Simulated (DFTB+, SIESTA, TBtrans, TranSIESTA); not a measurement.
# Green-function transport: 1,6-hexanediamine between two C chains (relaxed at zero bias, lead layers held), part 3 of 6

Which level of theory is enough for the transmission of 1,6-hexanediamine between two C chains (relaxed at zero bias, lead layers held)? The current runs along the third cell vector; the first and last atoms are layers of the leads.

SIESTA 5.4.2, TranSIESTA 5.4.2, TBtrans 5.4.2, DFTB+ 25.1 with libNEGF and DFTB+ 25.1; PBE, numerical atomic orbitals (DZP), PseudoDojo norm-conserving files converted to PSML; other levels are named step by step (the session's first sound run).

So far, transmission at the Fermi level: step 5 (transmission at zero bias, case PBE, DZP) 2.6e-5. Also open channels of the lead: step 5 2.00.

### Step 6. The open system under bias, bias 0.25 V

This step: PBE, numerical atomic orbitals (DZP), PseudoDojo norm-conserving files converted to PSML; open system by non-equilibrium Green functions (TranSIESTA 5.4.2).

The lower lead's level is set to +0.125 eV and the upper one's to -0.125 eV. The run starts from the density of the voltage before, since a large jump in bias often fails to converge.

File DEV.fdf:

```
SystemLabel DEV
NumberOfAtoms 40
NumberOfSpecies 3
%block ChemicalSpeciesLabel
  1 6 C
  2 1 H
  3 7 N
%endblock ChemicalSpeciesLabel
LatticeConstant 1.0 Ang
%block LatticeVectors
  10.818150 0.000000 0.000000
  0.000000 9.914954 0.000000
  0.000000 0.000000 30.066373
%endblock LatticeVectors
AtomicCoordinatesFormat Ang
%block AtomicCoordinatesAndAtomicSpecies
  5.409075 4.957477 0.640000 1
  5.409075 4.957477 1.920000 1
  5.409075 4.957477 3.200000 1
  5.409075 4.957477 4.480000 1
  5.409075 4.957477 5.760000 1
  5.409075 4.957477 7.040000 1
  5.429452 4.944217 8.358400 1
  5.310082 5.035714 9.691808 1
  7.036240 3.749336 9.683396 2
  6.261524 3.987477 10.346232 3
  5.695197 3.118859 10.445997 2
  7.314533 5.347594 11.562236 2
  6.847395 4.341996 11.689235 1
  7.659565 3.599657 11.891552 2
  5.072150 5.146541 12.651941 2
  5.828296 4.345529 12.843272 1
  5.267141 3.374773 12.848420 2
  7.117653 5.491592 14.197297 2
  6.536596 4.533900 14.211657 1
  7.299716 3.722479 14.341227 2
  4.827534 5.340346 15.320861 2
  5.590134 4.529388 15.438077 1
  5.014550 3.568808 15.457824 2
  6.898069 5.674567 16.775520 2
  6.327543 4.709458 16.792371 1
  7.093582 3.900372 16.910187 2
  4.614468 5.528700 17.957554 2
  5.371204 4.708317 18.002994 1
  4.802922 3.752492 18.093947 2
  6.691739 5.736746 19.249257 2
  6.057130 4.914144 19.332699 3
  6.678765 4.096783 19.551969 2
  5.058665 5.287420 20.448487 1
  5.419474 4.998082 21.702570 1
  5.409075 4.957477 23.026373 1
  5.409075 4.957477 24.306373 1
  5.409075 4.957477 25.586373 1
  5.409075 4.957477 26.866373 1
  5.409075 4.957477 28.146373 1
  5.409075 4.957477 29.426373 1
%endblock AtomicCoordinatesAndAtomicSpecies
XC.Functional GGA
XC.Authors PBE
PAO.BasisSize DZP
PAO.EnergyShift 0.01 Ry
PAO.SplitNorm 0.15
Mesh.Cutoff 300 Ry
ElectronicTemperature 300 K
Spin non-polarized
MaxSCFIterations 120
SCF.MustConverge true
SCF.DM.Tolerance 0.002
SCF.H.Tolerance 0.03 eV
TS.SCF.DM.Tolerance 0.0001
TS.SCF.H.Tolerance 3.675e-04 Ry
SCF.Mixer.Method Pulay
SCF.Mixer.Weight 0.1
SCF.Mixer.History 4
WriteMullikenPop 1
%block kgrid.MonkhorstPack
  1 0 0 0.0
  0 1 0 0.0
  0 0 5 0.0
%endblock kgrid.MonkhorstPack
%block TS.Elecs
  Left
  Right
%endblock TS.Elecs
%block TS.Elec.Left
  HS ELEC.TSHS
  DM-init bulk
  chemical-potential Left
  semi-inf-direction -A3
  electrode-position 1
  bulk true
  Eta 0.0001 eV
  Out-of-core true
  tbt.Out-of-core false
%endblock TS.Elec.Left
%block TS.Elec.Right
  HS ELEC.TSHS
  DM-init bulk
  chemical-potential Right
  semi-inf-direction +A3
  electrode-position end -1
  bulk true
  Eta 0.0001 eV
  Out-of-core true
  tbt.Out-of-core false
%endblock TS.Elec.Right
%block TS.ChemPots
  Left
  Right
%endblock TS.ChemPots
%block TS.ChemPot.Left
  mu V/2
  contour.eq
    begin
      C-Left
      T-Left
    end
%endblock TS.ChemPot.Left
%block TS.Contour.C-Left
  part circle
  from -40.0 eV + V/2 to -10 kT + V/2
  points 25
  method g-legendre
%endblock TS.Contour.C-Left
%block TS.Contour.T-Left
  part tail
  from prev to inf
  points 10
  method g-fermi
%endblock TS.Contour.T-Left
%block TS.ChemPot.Right
  mu -V/2
  contour.eq
    begin
      C-Right
      T-Right
    end
%endblock TS.ChemPot.Right
%block TS.Contour.C-Right
  part circle
  from -40.0 eV - V/2 to -10 kT - V/2
  points 25
  method g-legendre
%endblock TS.Contour.C-Right
%block TS.Contour.T-Right
  part tail
  from prev to inf
  points 10
  method g-fermi
%endblock TS.Contour.T-Right
TS.Elecs.Neglect.Principal true
TS.Contours.Eq.Pole 2.5 eV
%block TS.Contours.nEq
  neq
%endblock TS.Contours.nEq
%block TS.Contour.nEq.neq
  part line
  from -|V|/2 - 5 kT to |V|/2 + 5 kT
  delta 0.02 eV
  method mid-rule
%endblock TS.Contour.nEq.neq
SaveElectrostaticPotential true
DM.UseSaveDM true
SolutionMethod transiesta
TS.Voltage 0.25 eV
TS.SCF.dQ.Converge false
TS.Contours.nEq.Eta 0.005 eV
```

The run is started by

```
$ OMP_NUM_THREADS=1 mpirun -n 2 siesta DEV.fdf > dzp.scf0.25.out
```

Log:

```text
[set-up: chosen lines alone; mixer, timer, moment and ruler lines and repeats of a warning are left out throughout]
                           *  WELCOME TO SIESTA  *
reinit: Reading from file DEV.fdf
reinit: System Label: DEV
# WARNING: This information might be incomplete!
siesta: System type = chain
initatomlists: Number of atoms, orbitals, and projectors:     40   392   272
redata: Spin configuration                          = none
redata: Mesh Cutoff                                 =   300.0000 Ry
redata: Max. number of SCF Iter                     =      120
Total number of electrons:   114.000000
siesta: k-grid: Number of k-points = 3
ts: Voltage                                         =    0.2500 Volts
ts: Electronic temperature                          =  300.000000 K
ts: Solution method                                 =    BTD
ts:           >> Electrodes <<
ts: >> Left
ts:   Semi-infinite direction for electrode         = negative wrt. E3
ts:   Chemical shift                                =    0.125000 eV
ts:   Electronic temperature                        =  300.000000 K
ts:   Bulk H, S in electrode region                 =    T
ts: >> Right
ts:   Semi-infinite direction for electrode         = positive wrt. E3
ts:   Chemical shift                                =   -0.125000 eV
ts:   Electronic temperature                        =  300.000000 K
ts:   Bulk H, S in electrode region                 =    T
ts:            >> Residual contour <<
ts:    Number of poles                              =   16
ts:    Number of poles                              =   16
ts:          >> Equilibrium contour <<
ts:         >> non-Equilibrium contour <<
 Left principal cell is perfect!
 Right principal cell is perfect!
Attempting to read DM, EDM from TSDE file... Succeeded...
                     *  WELCOME TO TRANSIESTA  *
InitMesh: MESH = 120 x 108 x 320 = 4147200
InitMesh: Mesh cutoff (required, used) =   300.000   313.069 Ry
[...]
transiesta: Charge distribution, target =    114.00000
Total charge                  [Q]  :    113.70314
Device                        [D]  :     64.06013
Left                          [E1] :    22.36502
Left                 / device [C1] :     1.64810
Right                         [E2] :    22.36502
Right                / device [C2] :     1.62990
Other                         [O]  :      1.63498
Excess charge                [dQ]  : -2.96857E-01
ts-q:         D        E1        C1        E2        C2         dQ
ts-q:    64.054    22.365     1.686    22.365     1.575 -0.320E+00
[...]
iscf     Eharris(eV)        E_KS(eV)     FreeEng(eV)     dDmax    Ef(eV) dHmax(eV)
ts-scf:    1    -5621.791684    -5622.727531    -5622.727531  0.107360 -4.349600  2.220273
ts-q:    64.095    22.365     1.503    22.365     1.690 -0.347E+00
ts-scf:    2    -5617.450411    -5621.281793    -5621.281793  0.351028 -4.349600  4.782225
ts-q:    64.117    22.365     1.666    22.365     1.640 -0.212E+00
ts-scf:    3    -5626.747043    -5624.583308    -5624.583308  0.238444 -4.349600  0.677268
ts-q:    64.079    22.365     1.657    22.365     1.631 -0.267E+00
ts-scf:    4    -5622.937087    -5623.787218    -5623.787218  0.025748 -4.349600  0.314695
ts-q:    64.051    22.365     1.647    22.365     1.626 -0.310E+00
ts-scf:    5    -5622.461480    -5623.145274    -5623.145274  0.023332 -4.349600  0.093372
ts-q:    64.060    22.365     1.650    22.365     1.629 -0.296E+00
ts-scf:    6    -5623.571079    -5623.352324    -5623.352324  0.005796 -4.349600  0.010024
ts-q:    64.059    22.365     1.649    22.365     1.629 -0.298E+00
ts-scf:    7    -5623.291166    -5623.322578    -5623.322578  0.001291 -4.349600  0.012564
ts-q:    64.060    22.365     1.649    22.365     1.629 -0.297E+00
ts-scf:    8    -5623.360220    -5623.340877    -5623.340877  0.000933 -4.349600  0.002436
ts-q:    64.060    22.365     1.649    22.365     1.629 -0.297E+00
ts-scf:    9    -5623.341042    -5623.340938    -5623.340938  0.000100 -4.349600  0.000779
SCF Convergence by DM+H criterion
max |DM_out - DM_in|         :     0.0000998497
max |H_out - H_in|      (eV) :     0.0007786130
     Q(TS) - Q(dev)          :    -0.2968922684
SCF cycle converged after 9 iterations
[...]
siesta: E_KS(eV) =            -4395.3963
[...]
Max    2.495964    constrained
[...]
Max    0.665648    constrained
[...]
transiesta: Charge distribution, target =    114.00000
Total charge                  [Q]  :    113.70311
Device                        [D]  :     64.06001
Left                          [E1] :    22.36502
Left                 / device [C1] :     1.64930
Right                         [E2] :    22.36502
Right                / device [C2] :     1.62879
Other                         [O]  :      1.63498
Excess charge                [dQ]  : -2.96892E-01
[...]
siesta: Final energy (eV):
siesta:  Band Struct. =   -1564.649371
siesta:       Kinetic =    3023.651771
siesta:       Hartree =    7309.595392
siesta:         Edftu =       0.000000
siesta:       Eso     =       0.000000
siesta:    Ext. field =       0.000000
siesta:         Exch. =   -1447.806254
siesta:         Corr. =    -129.763896
siesta:     Bulk bias =       0.000000
siesta:   Exch.-corr. =   -1577.570150
siesta:  Ion-electron =  -17456.030984
siesta:       Ion-ion =    4304.957669
siesta:       Ekinion =       0.000000
siesta: D3 dispersion =       0.000000
siesta:         Total =   -4395.396302
ts:         E-dN  =      -0.113046
ts:     Band Stru =    -972.249494
ts:       Kinetic =    1733.305675
ts:      Ion-elec =  -17393.629523
ts:         Total =   -5623.340938
siesta:         Fermi =      -4.349600
[...]
WARNING: BASIS_ENTHALPY and BASIS_HARRIS_ENTHALPY files are deprecated. They will be removed in future releases.
[...]
dhscf: Vacuum level (max, mean) =    0.054581   -0.826656 eV
[...]
Job completed
Job completed
```

Elapsed: 23 s, on 2 MPI ranks of Intel Xeon 6975P-C (Granite Rapids), shared host; peak memory 0.96 GiB.

Electrostatic, mean over the points within 1.5 Å of the atoms' projections. The potential energy less that at 0 V, bias 0.25 V by z:

| z (Å) | potential energy less that at 0 V, bias 0.25 V (eV) |
| --- | --- |
| 0 | 0.125 |
| 1 | 0.122 |
| 2 | 0.119 |
| 3 | 0.116 |
| 4 | 0.114 |
| 5 | 0.112 |
| 6 | 0.111 |
| 7 | 0.112 |
| 8 | 0.109 |
| 9 | 0.102 |
| 10 | 0.0952 |
| 11 | 0.0777 |
| 12 | 0.0558 |
| 13 | 0.0371 |
| 14 | 0.0173 |
| 15 | -6.4e-4 |
| 16 | -0.0194 |
| 17 | -0.0385 |
| 18 | -0.0571 |
| 19 | -0.0781 |
| 20 | -0.0952 |
| 21 | -0.102 |
| 22 | -0.109 |
| 23 | -0.112 |
| 24 | -0.112 |
| 25 | -0.112 |
| 26 | -0.114 |
| 27 | -0.117 |
| 28 | -0.119 |
| 29 | -0.122 |

The open region is not held to a fixed charge; it ends 0.30 electron under neutrality, which is much: levels can be shifted.

### Step 7. Transmission and current under bias, case PBE, DZP, bias 0.25 V

This step: PBE, numerical atomic orbitals (DZP), PseudoDojo norm-conserving files converted to PSML; open system by non-equilibrium Green functions (TBtrans 5.4.2).

The transmission is formed anew from the Hamiltonian under bias, and the current is its integral weighted by the difference of the leads' Fermi functions.

File TBT.fdf:

```
TS.Voltage 0.25 eV
%block TBT.k
  1 0 0 0.0
  0 1 0 0.0
  0 0 1 0.0
%endblock TBT.k
%block TBT.Contour.line
  from -2.0125 eV to 2.0125 eV
  delta 0.025 eV
  method mid-rule
%endblock TBT.Contour.line
TBT.T.Bulk true
TBT.DOS.Gf true
TBT.T.Eig 3
TBT.Elecs.Eta 0.0001 eV
TBT.DOS.A true
TBT.Current.Orb true
%include DEV.fdf
```

The run is started by

```
$ OMP_NUM_THREADS=1 mpirun -n 2 tbtrans TBT.fdf > dzp.tbt0.25.out
```

Log:

```text
[set-up: chosen lines alone; mixer, timer, moment and ruler lines and repeats of a warning are left out throughout]
                           *  WELCOME TO TBtrans  *
reinit: Reading from file TBT.fdf
reinit: System Label: DEV
tbt: Number of transport k-points = 1
tbt: Electronic temperature (reference)             =  300.0000 K
tbt: Voltage                                        =    0.2500 Volts
tbt:           >> Electrodes <<
tbt: >> Left
tbt:   Chemical shift                               =    0.125000 eV
tbt:   Electronic temperature                       =  300.000000 K
tbt:   Electrode self-energy imaginary Eta          =  0.1000E-03 eV
tbt: >> Right
tbt:   Chemical shift                               =   -0.125000 eV
tbt:   Electronic temperature                       =  300.000000 K
tbt:   Electrode self-energy imaginary Eta          =  0.1000E-03 eV
ts:              >> TBtrans contour <<
 Left principal cell is perfect!
 Right principal cell is perfect!
Region (28): [A]-device
  [ 7 -- 34 ]
  [ 1 -- 6 ]
  [ 7 -- 17 ]
  [ 35 -- 40 ]
  [ 27 -- 34 ]
Region (4): [TRI] device region
tbt: [memory] sum of electrode and sparse: 2.786 MB
tbt: Estimated file size of DEV.TBT.nc: 22.485 MB
[...]
Currents (ensure entire Fermi function window):
Left -> Right, V [V] / I [A]: 0.250000     V / 0.240578E-09 A
Left -> Right, V [V] / P [W]: 0.250000     V / -.267826E-10 W
```

It took 4.1 s on 2 MPI ranks; peak memory 0.21 GiB.

This step gave:

* transmission at the Fermi level: 2.46e-5
* current: 4.81e-10 A, both spins

One spin; bias 0.25 V. The transmission by energy, zero at the mean Fermi level:

| energy (eV) | transmission |
| --- | --- |
| -2.000 | 1.6e-5 |
| -1.800 | 8.3e-6 |
| -1.600 | 5.6e-6 |
| -1.400 | 4.5e-6 |
| -1.200 | 3.9e-6 |
| -1.000 | 3.7e-6 |
| -0.800 | 4.4e-6 |
| -0.600 | 6.6e-6 |
| -0.400 | 1.1e-5 |
| -0.200 | 1.7e-5 |
| 0.000 | 2.5e-5 |
| 0.200 | 3.5e-5 |
| 0.400 | 4.8e-5 |
| 0.600 | 6.3e-5 |
| 0.800 | 8.3e-5 |
| 1.000 | 1.1e-4 |
| 1.200 | 1.4e-4 |
| 1.400 | 1.8e-4 |
| 1.600 | 2.3e-4 |
| 1.800 | 3.0e-4 |
| 2.000 | 4.0e-4 |

The current is 0.481 nA for both spins, so I/V is 2.5e-5 G0. TBtrans prints one spin, half of that. By hand: Landauer's sum over the window from -0.125 to 0.125 eV: T at five even points is 1.9e-5, 2.2e-5, 2.5e-5, 2.8e-5, 3.1e-5, Simpson's rule gives a mean of 2.5e-5, and I ≈ 77.48 µS × 2.5e-5 × 0.25 V = 0.480 nA, with sharp Fermi edges.

### Step 8. Self-consistent junction under bias, bias 0.5 V

This step: PBE, numerical atomic orbitals (DZP), PseudoDojo norm-conserving files converted to PSML; open system by non-equilibrium Green functions (TranSIESTA 5.4.2).

The bias moves on to 0.5 V from the last converged density.

DEV.fdf, as its differences from that of step 6:

```diff
@@ -164,3 +164,3 @@
 SolutionMethod transiesta
-TS.Voltage 0.25 eV
+TS.Voltage 0.5 eV
 TS.SCF.dQ.Converge false
```

The run is started by

```
$ OMP_NUM_THREADS=1 mpirun -n 2 siesta DEV.fdf > dzp.scf0.5.out
```

Log:

```text
[...]
initatomlists: Number of atoms, orbitals, and projectors:     40   392   272
siesta: k-grid: Number of k-points = 3
ts: Voltage                                         =    0.5000 Volts
Attempting to read DM, EDM from TSDE file... Succeeded...
InitMesh: MESH = 120 x 108 x 320 = 4147200
[...]
iscf     Eharris(eV)        E_KS(eV)     FreeEng(eV)     dDmax    Ef(eV) dHmax(eV)
[...]
ts-scf:    6    -5623.551931    -5623.349503    -5623.349503  0.005417 -4.349600  0.009638
ts-q:    64.059    22.365     1.650    22.365     1.628 -0.298E+00
[...]
ts-q:    64.060    22.365     1.651    22.365     1.628 -0.297E+00
ts-scf:    9    -5623.339793    -5623.339546    -5623.339546  0.000095 -4.349600  0.000817
[...]
SCF Convergence by DM+H criterion
max |DM_out - DM_in|         :     0.0000947594
max |H_out - H_in|      (eV) :     0.0008167377
     Q(TS) - Q(dev)          :    -0.2968829654
SCF cycle converged after 9 iterations
Total charge                  [Q]  :    113.70312
Excess charge                [dQ]  : -2.96883E-01
siesta:         Total =   -4395.394911
siesta:         Fermi =      -4.349600
dhscf: Vacuum level (max, mean) =    0.179576   -0.827393 eV
Job completed
```

It took 24 s on 2 MPI ranks; peak memory 0.94 GiB.

Electrostatic, mean over the points within 1.5 Å of the atoms' projections. The potential energy less that at 0 V, bias 0.5 V by z:

| z (Å) | potential energy less that at 0 V, bias 0.5 V (eV) |
| --- | --- |
| 0 | 0.250 |
| 1 | 0.244 |
| 2 | 0.238 |
| 3 | 0.232 |
| 4 | 0.227 |
| 5 | 0.224 |
| 6 | 0.223 |
| 7 | 0.223 |
| 8 | 0.218 |
| 9 | 0.205 |
| 10 | 0.191 |
| 11 | 0.156 |
| 12 | 0.112 |
| 13 | 0.0745 |
| 14 | 0.0349 |
| 15 | -0.00102 |
| 16 | -0.0385 |
| 17 | -0.0767 |
| 18 | -0.114 |
| 19 | -0.156 |
| 20 | -0.190 |
| 21 | -0.205 |
| 22 | -0.218 |
| 23 | -0.224 |
| 24 | -0.224 |
| 25 | -0.225 |
| 26 | -0.228 |
| 27 | -0.233 |
| 28 | -0.239 |
| 29 | -0.245 |

The open region is not held to a fixed charge; it ends 0.30 electron under neutrality, which is much: levels can be shifted.

### Step 9. Transmission and current under bias, case PBE, DZP, bias 0.5 V

This step: PBE, numerical atomic orbitals (DZP), PseudoDojo norm-conserving files converted to PSML; open system by non-equilibrium Green functions (TBtrans 5.4.2).

TBT.fdf, as its differences from that of step 7:

```diff
@@ -1,2 +1,2 @@
-TS.Voltage 0.25 eV
+TS.Voltage 0.5 eV
 %block TBT.k
```

The run is started by

```
$ OMP_NUM_THREADS=1 mpirun -n 2 tbtrans TBT.fdf > dzp.tbt0.5.out
```

Log:

```text
[set-up: chosen lines alone; mixer, timer, moment and ruler lines and repeats of a warning are left out throughout]
                           *  WELCOME TO TBtrans  *
reinit: Reading from file TBT.fdf
reinit: System Label: DEV
tbt: Number of transport k-points = 1
tbt: Electronic temperature (reference)             =  300.0000 K
tbt: Voltage                                        =    0.5000 Volts
tbt:           >> Electrodes <<
tbt: >> Left
tbt:   Chemical shift                               =    0.250000 eV
tbt:   Electronic temperature                       =  300.000000 K
[...]
tbt:   Electronic temperature                       =  300.000000 K
tbt:   Electrode self-energy imaginary Eta          =  0.1000E-03 eV
ts:              >> TBtrans contour <<
 Left principal cell is perfect!
 Right principal cell is perfect!
Region (28): [A]-device
  [ 7 -- 34 ]
  [ 1 -- 6 ]
  [ 7 -- 17 ]
  [ 35 -- 40 ]
  [ 27 -- 34 ]
Region (4): [TRI] device region
tbt: [memory] sum of electrode and sparse: 2.786 MB
tbt: Estimated file size of DEV.TBT.nc: 22.485 MB
[...]
Currents (ensure entire Fermi function window):
Left -> Right, V [V] / I [A]: 0.500000     V / 0.464009E-09 A
Left -> Right, V [V] / P [W]: 0.500000     V / -.955398E-10 W
```

Elapsed: 4.1 s, on 2 MPI ranks; peak memory 0.21 GiB.

One spin; bias 0.5 V. Table of transmission by energy, zero at the mean Fermi level:

| energy (eV) | transmission |
| --- | --- |
| -2.000 | 1.8e-5 |
| -1.900 | 1.3e-5 |
| -1.800 | 1.1e-5 |
| -1.700 | 8.9e-6 |
| -1.600 | 7.6e-6 |
| -1.500 | 6.6e-6 |
| -1.400 | 5.8e-6 |
| -1.300 | 5.1e-6 |
| -1.200 | 4.4e-6 |
| -1.100 | 3.8e-6 |
| -1.000 | 3.4e-6 |
| -0.900 | 3.3e-6 |
| -0.800 | 3.6e-6 |
| -0.700 | 4.3e-6 |
| -0.600 | 5.5e-6 |
| -0.500 | 7.1e-6 |
| -0.400 | 9.3e-6 |
| -0.300 | 1.2e-5 |
| -0.200 | 1.5e-5 |
| -0.100 | 1.9e-5 |
| 0.000 | 2.3e-5 |
| 0.100 | 2.8e-5 |
| 0.200 | 3.4e-5 |
| 0.300 | 4.0e-5 |
| 0.400 | 4.6e-5 |
| 0.500 | 5.4e-5 |
| 0.600 | 6.2e-5 |
| 0.700 | 7.1e-5 |
| 0.800 | 8.1e-5 |
| 0.900 | 9.2e-5 |
| 1.000 | 1.0e-4 |
| 1.100 | 1.2e-4 |
| 1.200 | 1.3e-4 |
| 1.300 | 1.5e-4 |
| 1.400 | 1.7e-4 |
| 1.500 | 2.0e-4 |
| 1.600 | 2.2e-4 |
| 1.700 | 2.5e-4 |
| 1.800 | 2.9e-4 |
| 1.900 | 3.3e-4 |
| 2.000 | 3.8e-4 |

The current is 0.928 nA for both spins, so I/V is 2.4e-5 G0. TBtrans prints one spin, half of that.

### Step 10. The I-V curve, case PBE, DZP

This step: PBE, numerical atomic orbitals (DZP), PseudoDojo norm-conserving files converted to PSML; open system by non-equilibrium Green functions (SIESTA post-processed).

The currents of all voltages are gathered, beside the estimate that a fixed zero-bias T(E) would give.

Current through one cell, both spins against bias:

| bias (V) | self-consistent (nA) | from the zero-bias transmission (nA) |
| --- | --- | --- |
| 0.000 | 0 | 0 |
| 0.250 | 0.481 | 0.499 |
| 0.500 | 0.928 | 1.02 |

(Part 3 of 6 ends here.)

[Logs are printed without paths, hosts, clocks, repeated set-up lines and the standing remarks that a program may print on its own settings, such as how far it seeks lower states.]

[Hosts, paths, dates, database ids (printed as entryN), source tags and the programs' standing remarks are cut or masked in the printed files.]

[The hand estimate by Mott's formula is printed only where it lies within 25 % of the full integral.]
